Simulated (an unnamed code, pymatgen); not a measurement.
**Diffraction from Zn2SnS4 with strain component zz**

Space group Cmmm (no. 65), a = 7.3269 Å, b = 10.3678 Å, c = 3.6550 Å.

| site | atom | x | y | z |
| --- | --- | --- | --- | --- |
| 2a | Sn | 0 | 0 | 0 |
| 4f | Zn | 1/4 | 1/4 | 1/2 |
| 4h | S | 0.7527 | 0 | 1/2 |
| 4i | S | 1/2 | 0.7455 | 0 |

The structure is made up (other elements in a known structure type) and was relaxed with DFT (PBE) in that symmetry; it need not be stable.

Simulated with pymatgen: kinematic powder X-ray diffraction, neutral independent atoms without anomalous dispersion, Lorentz-polarisation factor of an unpolarised beam without monochromator; no thermal factor. The library's third form-factor coefficient of Sn was corrected from 2.118 to 2.78.

Radiation: Co Kα (mean) X-rays, λ = 1.79026 Å; lines of intensity 1 or more. The frame has x along a, y in the ab plane and z along c*. The series: strain component zz, fractional coordinates held.

Lines within 0.002° are merged and each list is scaled to its strongest, cut at its first lines and, in the strained lists, at 1. Unstrained pattern:

```csv
2θ (°),d (Å),I,hkl
17.207,5.9835,79.7,110
19.887,5.1839,1.1,020
33.283,3.1257,14.2,130
33.355,3.1191,31.0,111
34.819,2.9918,15.6,220
34.874,2.9871,15.5,021
40.406,2.5920,50.2,040
40.480,2.5874,100.0,201
44.240,2.3772,6.9,310
44.274,2.3755,12.6,131
53.313,1.9952,4.8,150
53.333,1.9945,3.5,330
53.383,1.9928,8.9,311
58.508,1.8317,16.4,400
58.527,1.8312,65.5,241
58.657,1.8275,16.3,002
61.479,1.7513,6.1,151
61.497,1.7508,5.2,331
61.615,1.7478,5.6,112
68.984,1.5807,2.1,350
69.137,1.5776,3.5,132
69.886,1.5628,2.5,260
```

Strain -0.003: cell a = 7.3269 Å, b = 10.3678 Å, c = 3.6440 Å, α = 90.00°, β = 90.00°, γ = 90.00°; space group Cmmm.

```csv
2θ (°),I,hkl
17.207,80.1,110
19.887,1.1,020
33.283,14.3,130
33.430,31.0,111
34.819,15.7,220
34.947,15.5,021
40.406,50.4,040
40.544,100.0,201
44.240,7.0,310
44.333,12.7,131
53.313,4.9,150
53.333,3.6,330
53.434,8.9,311
58.508,16.5,400
58.575,65.7,241
58.851,16.2,002
61.526,6.1,151
61.544,5.2,331
61.803,5.6,112
68.984,2.1,350
69.314,3.5,132
69.886,2.5,260
69.964,2.5,061
69.998,4.9,421
70.231,4.8,222
73.510,16.6,440
```

Strain -0.015: cell a = 7.3269 Å, b = 10.3678 Å, c = 3.6001 Å, α = 90.00°, β = 90.00°, γ = 90.00°; space group Cmmm.

```tsv
2θ (°)	I	hkl
17.207	81.6	110
19.887	1.1	020
33.283	14.6	130
33.737	30.8	111
34.819	15.9	220
35.242	15.5	021
40.406	51.3	040
40.804	100.0	201
44.240	7.1	310
44.575	12.7	131
53.313	5.0	150
53.333	3.6	330
53.645	9.0	311
58.508	16.8	400
58.774	66.2	241
59.640	15.8	002
61.719	6.2	151
61.737	5.2	331
62.569	5.5	112
68.984	2.1	350
69.886	2.5	260
70.037	3.5	132
70.144	2.5	061
70.178	5.0	421
70.950	4.8	222
73.510	16.9	440
```

At strain -0.015, 201 at 40.480° moves to 40.804°; 110 at 17.207° hardly moves; 241 at 58.527° moves to 58.774°; 040 at 40.406° hardly moves. The space group is kept, so lines move without splitting. A line shifts by Δ(2θ) = −2 tan θ Δd/d, more at high angle for equal Δd/d.

**Question.** Another member of the series gives these lines. What strain (same component and sign)?

2θ in degrees (relative intensity): 17.207 (81), 19.887 (1.1), 33.283 (14), 33.557 (31), 34.819 (16), 35.069 (16), 40.406 (51), 40.651 (100), 44.240 (7.0), 44.433 (13), 53.313 (4.9), 53.333 (3.6), 53.521 (8.9), 58.508 (17), 58.657 (66), 59.177 (16), 61.606 (6.1), 61.624 (5.2)

The line 002 stands at 58.851° for -0.003 and 59.640° for -0.015. Here it is at 59.177°, which interpolates to -0.0080. Strain -0.008; cell a = 7.3269 Å, b = 10.3678 Å, c = 3.6257 Å, α = 90.00°, β = 90.00°, γ = 90.00°.

Wall times in the study that this comes from, which may hold more runs than are used here (Zn2SnS4), all on 4 threads of Arm Neoverse V2, shared host:

| program | run | level | atoms | k-mesh | cutoff | runs | wall time |
| --- | --- | --- | --- | --- | --- | --- | --- |
| pymatgen | X-ray powder pattern | – | – | – | – | 4 | 1.1 s each |
| unnamed code | cell relaxation | PBE | 7 | 4×4×7 | 420 eV | 1 | 14 s |

[Logs are printed without paths, hosts, clocks, repeated set-up lines and the standing remarks that a program may print on its own settings, such as how far it seeks lower states.]

[A formula made up here can match a known compound.]
